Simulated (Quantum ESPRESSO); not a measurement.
# ZrN(001): a series in the number of layers, part 7 of 8

Wanted: a table for ZrN(001) against the number of layers, and what can be fitted to it.

Quantum ESPRESSO 7.5; plane-wave DFT, PBE, GBRV ultrasoft pseudopotentials.

So far. Step 7 (Ground state, 4 layers): Inside the slab this potential holds the local part of the pseudopotentials, which can be repulsive at the nuclei; only its value in the vacuum has a meaning of its own. Step 8 (Relaxing the ions, 8 layers): The relaxation lowers the energy by 20 meV an atom. On the free atoms the largest force ends at 0.024 eV/Å.

## (9) Ground state, 8 layers

Input file m5.esm.in:

```
&control
  prefix = 'm5.esm'
  outdir = './out'
  pseudo_dir = './pseudo'
  calculation = 'scf'
  tprnfor = .true.
/
&system
  ibrav = 0
  nat = 16
  ntyp = 2
  ecutwfc = 40
  ecutrho = 200
  occupations = 'smearing'
  smearing = 'mv'
  degauss = 0.02
  assume_isolated = 'esm'
  esm_bc = 'bc1'
/
&electrons
  conv_thr = 1e-08
  mixing_beta = 0.25
  electron_maxstep = 160
  mixing_mode = 'local-TF'
  mixing_ndim = 12
/
ATOMIC_SPECIES
  Zr  91.2240  zr_pbe_v1.uspp.F.UPF
  N   14.0070  n_pbe_v1.2.uspp.F.UPF
CELL_PARAMETERS angstrom
  3.24679506600000 0.00000000000000 0.00000000000000
  0.00000000000000 3.24679506600000 0.00000000000000
  0.00000000000000 0.00000000000000 32.08230128817391
ATOMIC_POSITIONS crystal
  Zr  0.000000000000 0.000000000000 -0.247125778000
  N   0.500000000000 0.500000000000 -0.252708923800
  Zr  0.500000000000 0.500000000000 -0.178828976800
  N   0.000000000000 0.000000000000 -0.179447768400
  Zr  0.000000000000 0.000000000000 -0.107476635500
  N   0.500000000000 0.500000000000 -0.107476635500
  Zr  0.500000000000 0.500000000000 -0.035825545200
  N   0.000000000000 0.000000000000 -0.035825545200
  Zr  0.000000000000 0.000000000000 0.035825545200
  N   0.500000000000 0.500000000000 0.035825545200
  Zr  0.500000000000 0.500000000000 0.107476635500
  N   0.000000000000 0.000000000000 0.107476635500
  Zr  0.000000000000 0.000000000000 0.178828976800
  N   0.500000000000 0.500000000000 0.179447768400
  Zr  0.500000000000 0.500000000000 0.247125778000
  N   0.000000000000 0.000000000000 0.252708923800
K_POINTS automatic
  10 10 1 0 0 0
```

The run is started by

```sh
> OMP_NUM_THREADS=1 mpirun -n 4 pw.x -nk 4 -in m5.esm.in > m5.esm.out
```

The log of the run:

```text
[banner, memory and clock lines left out]
Program PWSCF v.7.5 starts
[...]
Message from routine setup:
[...]
number of electrons       =       136.00
     number of Kohn-Sham states=           82
     kinetic-energy cutoff     =      40.0000  Ry
     charge density cutoff     =     200.0000  Ry
[...]
number of k points=    21  Marzari-Vanderbilt smearing, width (Ry)=  0.0200
[...]
Dense  grid:   109001 G-vectors     FFT dimensions: (  30,  30, 288)
[...]
negative rho (up, down):  4.865E-01 0.000E+00
     Starting wfcs are  136 randomized atomic wfcs
[...]
negative rho (up, down):  4.840E-01 0.000E+00
[...]
estimated scf accuracy    <       5.65183105 Ry
[...]
negative rho (up, down):  4.802E-01 0.000E+00
[...]
estimated scf accuracy    <       3.75206502 Ry
[...]
negative rho (up, down):  4.770E-01 0.000E+00
[...]
estimated scf accuracy    <       2.56912734 Ry
[...]
negative rho (up, down):  4.824E-01 0.000E+00
[...]
estimated scf accuracy    <       7.19711541 Ry
[...]
negative rho (up, down):  4.974E-01 0.000E+00
[...]
estimated scf accuracy    <       3.61926380 Ry
[...]
negative rho (up, down):  5.180E-01 0.000E+00
[...]
estimated scf accuracy    <       0.39638501 Ry
[...]
negative rho (up, down):  5.183E-01 0.000E+00
[...]
estimated scf accuracy    <       4.26149926 Ry
[...]
negative rho (up, down):  5.060E-01 0.000E+00
[...]
estimated scf accuracy    <       2.29172039 Ry
[...]
negative rho (up, down):  4.980E-01 0.000E+00
[...]
estimated scf accuracy    <       0.46653979 Ry
[...]
negative rho (up, down):  4.951E-01 0.000E+00
[...]
estimated scf accuracy    <       1.50128246 Ry
[...]
negative rho (up, down):  4.931E-01 0.000E+00
[...]
estimated scf accuracy    <       7.80218563 Ry
[...]
negative rho (up, down):  4.962E-01 0.000E+00
[...]
estimated scf accuracy    <       2.06110751 Ry
[...]
negative rho (up, down):  5.043E-01 0.000E+00
[...]
estimated scf accuracy    <       0.00000019 Ry
[...]
negative rho (up, down):  5.043E-01 0.000E+00
[...]
estimated scf accuracy    <       0.00000041 Ry
[...]
negative rho (up, down):  5.043E-01 0.000E+00
[...]
estimated scf accuracy    <       0.00000009 Ry
[...]
negative rho (up, down):  5.043E-01 0.000E+00
[...]
estimated scf accuracy    <       0.00000001 Ry
[...]
negative rho (up, down):  5.043E-01 0.000E+00
[...]
estimated scf accuracy    <       0.00000003 Ry
[...]
negative rho (up, down):  5.043E-01 0.000E+00
[...]
estimated scf accuracy    <       0.00000003 Ry
[...]
negative rho (up, down):  5.043E-01 0.000E+00
[...]
estimated scf accuracy    <       0.00000003 Ry
[...]
negative rho (up, down):  5.043E-01 0.000E+00
[...]
estimated scf accuracy    <       0.00000003 Ry
[...]
negative rho (up, down):  5.043E-01 0.000E+00
[...]
estimated scf accuracy    <       0.00000002 Ry
[...]
negative rho (up, down):  5.043E-01 0.000E+00
[...]
the Fermi energy is    -2.2996 ev
!    total energy              =    -956.27940147 Ry
     estimated scf accuracy    <          9.9E-09 Ry
     smearing contrib. (-TS)   =      -0.00111896 Ry
     internal energy E=F+TS    =    -956.27828251 Ry
[...]
one-electron contribution =   70781.03703395 Ry
     hartree contribution      =  -35405.31668422 Ry
     xc contribution           =    -186.27843832 Ry
     ewald contribution        =  -36145.72019393 Ry
     convergence has been achieved in  60 iterations
     negative rho (up, down):  5.043E-01 0.000E+00
[...]
Total force =     0.024498     Total SCF correction =     0.000219
[...]
```

Elapsed: 16 min, on 4 MPI ranks of Arm Neoverse V1, shared host; peak memory 1.2 GiB.

This step gave:

| Quantity | Value |
| --- | --- |
| free energy | -13010.8441 eV |
| Fermi energy | -2.300 eV |
| vacuum line at the lower end of the cell, over the Fermi level | 2.300 eV |
| vacuum line at the upper end of the cell, over the Fermi level | 2.300 eV |

Inside the slab this potential holds the local part of the pseudopotentials, which can be repulsive at the nuclei; only its value in the vacuum has a meaning of its own.

## (10) Relaxation with pw.x, 9 layers

System of this step: ZrN(001), 9 layers. The cell holds 18 atoms: 9 Zr and 9 N. Its edges and angles: a = 3.247 Å, b = 3.247 Å, c = 34.381 Å, α = 90.0°, β = 90.0°, γ = 90.0°. It derives from ZrN. Vacuum lies along c.

Input file m6.relax.in:

```
&control
  prefix = 'm6.relax'
  outdir = './out'
  pseudo_dir = './pseudo'
  nstep = 40
  forc_conv_thr = 0.001
  calculation = 'relax'
/
&system
  ibrav = 0
  nat = 18
  ntyp = 2
  ecutwfc = 40
  ecutrho = 200
  occupations = 'smearing'
  smearing = 'mv'
  degauss = 0.02
/
&electrons
  conv_thr = 1e-08
  mixing_beta = 0.4
  electron_maxstep = 120
  mixing_mode = 'local-TF'
/
&ions
/
ATOMIC_SPECIES
  Zr  91.2240  zr_pbe_v1.uspp.F.UPF
  N   14.0070  n_pbe_v1.2.uspp.F.UPF
CELL_PARAMETERS angstrom
  3.24679506600000 0.00000000000000 0.00000000000000
  0.00000000000000 3.24679506600000 0.00000000000000
  0.00000000000000 0.00000000000000 34.38103315617391
ATOMIC_POSITIONS crystal
  Zr  0.000000000000 0.000000000000 0.232558139535
  N   0.500000000000 0.500000000000 0.232558139535
  Zr  0.500000000000 0.500000000000 0.299418604651
  N   0.000000000000 0.000000000000 0.299418604651
  Zr  0.000000000000 0.000000000000 0.366279069767 0 0 0
  N   0.500000000000 0.500000000000 0.366279069767 0 0 0
  Zr  0.500000000000 0.500000000000 0.433139534884 0 0 0
  N   0.000000000000 0.000000000000 0.433139534884 0 0 0
  Zr  0.000000000000 0.000000000000 0.500000000000 0 0 0
  N   0.500000000000 0.500000000000 0.500000000000 0 0 0
  Zr  0.500000000000 0.500000000000 0.566860465116 0 0 0
  N   0.000000000000 0.000000000000 0.566860465116 0 0 0
  Zr  0.000000000000 0.000000000000 0.633720930233 0 0 0
  N   0.500000000000 0.500000000000 0.633720930233 0 0 0
  Zr  0.500000000000 0.500000000000 0.700581395349
  N   0.000000000000 0.000000000000 0.700581395349
  Zr  0.000000000000 0.000000000000 0.767441860465
  N   0.500000000000 0.500000000000 0.767441860465
K_POINTS automatic
  10 10 1 0 0 0
```

The run is started by

```sh
> OMP_NUM_THREADS=1 mpirun -n 4 pw.x -nk 4 -in m6.relax.in > m6.relax.out
```

The log of the run:

```text
[banner, memory and clock lines left out]
Program PWSCF v.7.5 starts
[...]
Message from routine setup:
[...]
number of electrons       =       153.00
     number of Kohn-Sham states=           92
     kinetic-energy cutoff     =      40.0000  Ry
     charge density cutoff     =     200.0000  Ry
[...]
number of k points=    21  Marzari-Vanderbilt smearing, width (Ry)=  0.0200
[...]
Dense  grid:   116781 G-vectors     FFT dimensions: (  27,  27, 300)
[...]
negative rho (up, down):  5.482E-01 0.000E+00
     Starting wfcs are  153 randomized atomic wfcs
[...]
negative rho (up, down):  5.441E-01 0.000E+00
[...]
estimated scf accuracy    <       7.82918329 Ry
[...]
negative rho (up, down):  5.489E-01 0.000E+00
[...]
estimated scf accuracy    <       2.99220657 Ry
[...]
negative rho (up, down):  5.695E-01 0.000E+00
[...]
estimated scf accuracy    <       0.85598575 Ry
[...]
negative rho (up, down):  5.924E-01 0.000E+00
[...]
estimated scf accuracy    <       0.43047682 Ry
[...]
negative rho (up, down):  5.709E-01 0.000E+00
[...]
estimated scf accuracy    <       0.15841459 Ry
[...]
negative rho (up, down):  5.741E-01 0.000E+00
[...]
estimated scf accuracy    <       0.17850601 Ry
[...]
negative rho (up, down):  5.694E-01 0.000E+00
[...]
estimated scf accuracy    <       0.09974649 Ry
[...]
negative rho (up, down):  5.786E-01 0.000E+00
[...]
estimated scf accuracy    <       0.10006577 Ry
[...]
negative rho (up, down):  5.717E-01 0.000E+00
[...]
estimated scf accuracy    <       0.01435649 Ry
[...]
negative rho (up, down):  5.935E-01 0.000E+00
[...]
estimated scf accuracy    <       0.02370248 Ry
[...]
negative rho (up, down):  5.754E-01 0.000E+00
[...]
estimated scf accuracy    <       0.00926675 Ry
[...]
negative rho (up, down):  5.828E-01 0.000E+00
[...]
estimated scf accuracy    <       0.07752004 Ry
[...]
negative rho (up, down):  5.814E-01 0.000E+00
[...]
estimated scf accuracy    <       0.00266679 Ry
[...]
negative rho (up, down):  5.710E-01 0.000E+00
[...]
estimated scf accuracy    <       0.01077983 Ry
[...]
negative rho (up, down):  5.706E-01 0.000E+00
[...]
estimated scf accuracy    <       0.01041145 Ry
[...]
negative rho (up, down):  5.706E-01 0.000E+00
[...]
estimated scf accuracy    <       0.00007877 Ry
[...]
negative rho (up, down):  5.706E-01 0.000E+00
[...]
estimated scf accuracy    <       0.00004195 Ry
[...]
negative rho (up, down):  5.705E-01 0.000E+00
[...]
estimated scf accuracy    <       0.00001444 Ry
[...]
negative rho (up, down):  5.705E-01 0.000E+00
[...]
estimated scf accuracy    <       0.00000364 Ry
[...]
negative rho (up, down):  5.705E-01 0.000E+00
[...]
estimated scf accuracy    <       0.00000013 Ry
[...]
negative rho (up, down):  5.705E-01 0.000E+00
[...]
the Fermi energy is     9.7959 ev
!    total energy              =   -1075.80748369 Ry
     estimated scf accuracy    <          6.1E-09 Ry
     smearing contrib. (-TS)   =      -0.00313881 Ry
     internal energy E=F+TS    =   -1075.80434488 Ry
[...]
one-electron contribution =  -13628.51457505 Ry
     hartree contribution      =    6865.37429577 Ry
     xc contribution           =    -209.48433777 Ry
     ewald contribution        =    5896.82027218 Ry
     convergence has been achieved in  21 iterations
     negative rho (up, down):  5.705E-01 0.000E+00
[...]
Total force =     0.116186     Total SCF correction =     0.000215
[...]
negative rho (up, down):  5.712E-01 0.000E+00
[...]
negative rho (up, down):  5.712E-01 0.000E+00
[...]
estimated scf accuracy    <       0.00243823 Ry
[...]
negative rho (up, down):  5.712E-01 0.000E+00
[...]
estimated scf accuracy    <       0.00115381 Ry
[...]
negative rho (up, down):  5.711E-01 0.000E+00
[...]
estimated scf accuracy    <       0.00024064 Ry
[...]
negative rho (up, down):  5.711E-01 0.000E+00
[...]
estimated scf accuracy    <       0.00005704 Ry
[...]
negative rho (up, down):  5.711E-01 0.000E+00
[...]
estimated scf accuracy    <       0.00003006 Ry
[...]
negative rho (up, down):  5.711E-01 0.000E+00
[...]
estimated scf accuracy    <       0.00000940 Ry
[...]
negative rho (up, down):  5.712E-01 0.000E+00
[...]
estimated scf accuracy    <       0.00000512 Ry
[...]
negative rho (up, down):  5.712E-01 0.000E+00
[...]
estimated scf accuracy    <       0.00000153 Ry
[...]
negative rho (up, down):  5.712E-01 0.000E+00
[...]
estimated scf accuracy    <       0.00000057 Ry
[...]
negative rho (up, down):  5.712E-01 0.000E+00
[...]
estimated scf accuracy    <       0.00000003 Ry
[...]
negative rho (up, down):  5.713E-01 0.000E+00
[...]
the Fermi energy is     9.8520 ev
!    total energy              =   -1075.81921919 Ry
     estimated scf accuracy    <          6.3E-09 Ry
     smearing contrib. (-TS)   =      -0.00286509 Ry
     internal energy E=F+TS    =   -1075.81635409 Ry
[...]
one-electron contribution =  -13663.14802617 Ry
     hartree contribution      =    6883.04630257 Ry
     xc contribution           =    -209.52246941 Ry
     ewald contribution        =    5913.80783891 Ry
     convergence has been achieved in  11 iterations
     negative rho (up, down):  5.713E-01 0.000E+00
[...]
Total force =     0.084255     Total SCF correction =     0.000125
[...]
negative rho (up, down):  5.686E-01 0.000E+00
[...]
negative rho (up, down):  5.687E-01 0.000E+00
[...]
estimated scf accuracy    <       0.00633219 Ry
[...]
negative rho (up, down):  5.687E-01 0.000E+00
[...]
estimated scf accuracy    <       0.00254083 Ry
[...]
negative rho (up, down):  5.686E-01 0.000E+00
[...]
estimated scf accuracy    <       0.00003004 Ry
[...]
negative rho (up, down):  5.686E-01 0.000E+00
[...]
estimated scf accuracy    <       0.00000489 Ry
[...]
negative rho (up, down):  5.687E-01 0.000E+00
[...]
estimated scf accuracy    <       0.00000251 Ry
[...]
negative rho (up, down):  5.687E-01 0.000E+00
[...]
estimated scf accuracy    <       0.00000069 Ry
[...]
negative rho (up, down):  5.687E-01 0.000E+00
[...]
estimated scf accuracy    <       0.00000066 Ry
[...]
negative rho (up, down):  5.688E-01 0.000E+00
[...]
estimated scf accuracy    <       0.00000041 Ry
[...]
negative rho (up, down):  5.688E-01 0.000E+00
[...]
estimated scf accuracy    <       0.00000014 Ry
[...]
negative rho (up, down):  5.688E-01 0.000E+00
[...]
estimated scf accuracy    <       0.00000005 Ry
[...]
negative rho (up, down):  5.688E-01 0.000E+00
[...]
estimated scf accuracy    <          7.9E-09 Ry
[...]
negative rho (up, down):  5.688E-01 0.000E+00
[...]
the Fermi energy is     9.8483 ev
!    total energy              =   -1075.82701525 Ry
     estimated scf accuracy    <          5.8E-10 Ry
     smearing contrib. (-TS)   =      -0.00290397 Ry
     internal energy E=F+TS    =   -1075.82411128 Ry
[...]
one-electron contribution =  -13702.49279895 Ry
     hartree contribution      =    6902.75722140 Ry
     xc contribution           =    -209.56219358 Ry
     ewald contribution        =    5933.47365986 Ry
     convergence has been achieved in  12 iterations
     negative rho (up, down):  5.688E-01 0.000E+00
[...]
Total force =     0.038060     Total SCF correction =     0.000041
[...]
negative rho (up, down):  5.700E-01 0.000E+00
[...]
negative rho (up, down):  5.702E-01 0.000E+00
[...]
estimated scf accuracy    <       0.00750615 Ry
[...]
negative rho (up, down):  5.706E-01 0.000E+00
[...]
estimated scf accuracy    <       0.00335792 Ry
[...]
negative rho (up, down):  5.707E-01 0.000E+00
[...]
estimated scf accuracy    <       0.00007915 Ry
[...]
negative rho (up, down):  5.708E-01 0.000E+00
[...]
estimated scf accuracy    <       0.00002907 Ry
[...]
negative rho (up, down):  5.708E-01 0.000E+00
[...]
estimated scf accuracy    <       0.00001246 Ry
[...]
negative rho (up, down):  5.705E-01 0.000E+00
[...]
estimated scf accuracy    <       0.00000370 Ry
[...]
negative rho (up, down):  5.705E-01 0.000E+00
[...]
estimated scf accuracy    <       0.00000541 Ry
[...]
negative rho (up, down):  5.704E-01 0.000E+00
[...]
estimated scf accuracy    <       0.00000059 Ry
[...]
negative rho (up, down):  5.702E-01 0.000E+00
[...]
estimated scf accuracy    <       0.00000037 Ry
[...]
negative rho (up, down):  5.702E-01 0.000E+00
[...]
estimated scf accuracy    <       0.00000005 Ry
[...]
negative rho (up, down):  5.702E-01 0.000E+00
[...]
estimated scf accuracy    <       0.00000001 Ry
[...]
negative rho (up, down):  5.702E-01 0.000E+00
[...]
the Fermi energy is     9.7826 ev
!    total energy              =   -1075.82904383 Ry
     estimated scf accuracy    <          2.8E-11 Ry
     smearing contrib. (-TS)   =      -0.00325089 Ry
     internal energy E=F+TS    =   -1075.82579294 Ry
[...]
one-electron contribution =  -13753.42516788 Ry
     hartree contribution      =    6927.93488447 Ry
     xc contribution           =    -209.58225017 Ry
     ewald contribution        =    5959.24674064 Ry
     convergence has been achieved in  12 iterations
     negative rho (up, down):  5.687E-01 0.000E+00
[...]
Total force =     0.002535     Total SCF correction =     0.000011
[...]
negative rho (up, down):  5.689E-01 0.000E+00
[...]
negative rho (up, down):  5.689E-01 0.000E+00
[...]
estimated scf accuracy    <       0.00001783 Ry
[...]
negative rho (up, down):  5.689E-01 0.000E+00
[...]
estimated scf accuracy    <       0.00000793 Ry
[...]
negative rho (up, down):  5.689E-01 0.000E+00
[...]
estimated scf accuracy    <       0.00000013 Ry
[...]
negative rho (up, down):  5.689E-01 0.000E+00
[...]
estimated scf accuracy    <       0.00000009 Ry
[...]
negative rho (up, down):  5.689E-01 0.000E+00
[...]
estimated scf accuracy    <       0.00000004 Ry
[...]
negative rho (up, down):  5.689E-01 0.000E+00
[...]
estimated scf accuracy    <       0.00000002 Ry
[...]
negative rho (up, down):  5.689E-01 0.000E+00
[...]
estimated scf accuracy    <          6.5E-09 Ry
[...]
negative rho (up, down):  5.689E-01 0.000E+00
[...]
estimated scf accuracy    <          3.5E-09 Ry
[...]
negative rho (up, d
```

The job ended after 34 min (4 MPI ranks; peak memory 1.3 GiB; 2.3 h of CPU time).

Relaxation path:

```tsv
step	energy less that of the first step (eV)	largest force (eV/Å)
1	0.0000	1.7056
2	-0.1597	1.2565
3	-0.2657	0.5683
4	-0.2878	0.2308
5	-0.2903	0.1400
6	-0.2920	0.0696
7	-0.2931	0.0599
8	-0.2933	0.0330
9	-0.2935	0.0353
10	-0.2936	0.0326
11	-0.2937	0.0239
```

The atoms that moved most (Å):

```tsv
atom	dx	dy	dz	length
Zr1	0.000	0.000	0.111	0.111
Zr17	0.000	0.000	-0.111	0.111
N18	0.000	0.000	0.064	0.064
N2	0.000	0.000	-0.064	0.064
N4	0.000	0.000	-0.015	0.015
N16	0.000	0.000	0.015	0.015
Zr15	0.000	0.000	-0.008	0.008
Zr3	0.000	0.000	0.008	0.008
```

The relaxation lowers the energy by 16 meV an atom. On the free atoms the largest force ends at 0.024 eV/Å.

Read from the output:

```
free energy  : -14637.4002 eV
Fermi energy : 9.780 eV
```

(Part 7 of 8 ends here.)

[Logs are printed without paths, hosts, clocks, repeated set-up lines and the standing remarks that a program may print on its own settings, such as how far it seeks lower states.]

[Hosts, paths, dates, database ids (printed as entryN), source tags and the programs' standing remarks are cut or masked in the printed files.]

[Maps of the electrostatic potential energy from the unnamed code leave out the sawtooth potential of an applied field or a dipole correction, so their vacuum need not be flat; planar profiles and work functions include it.]
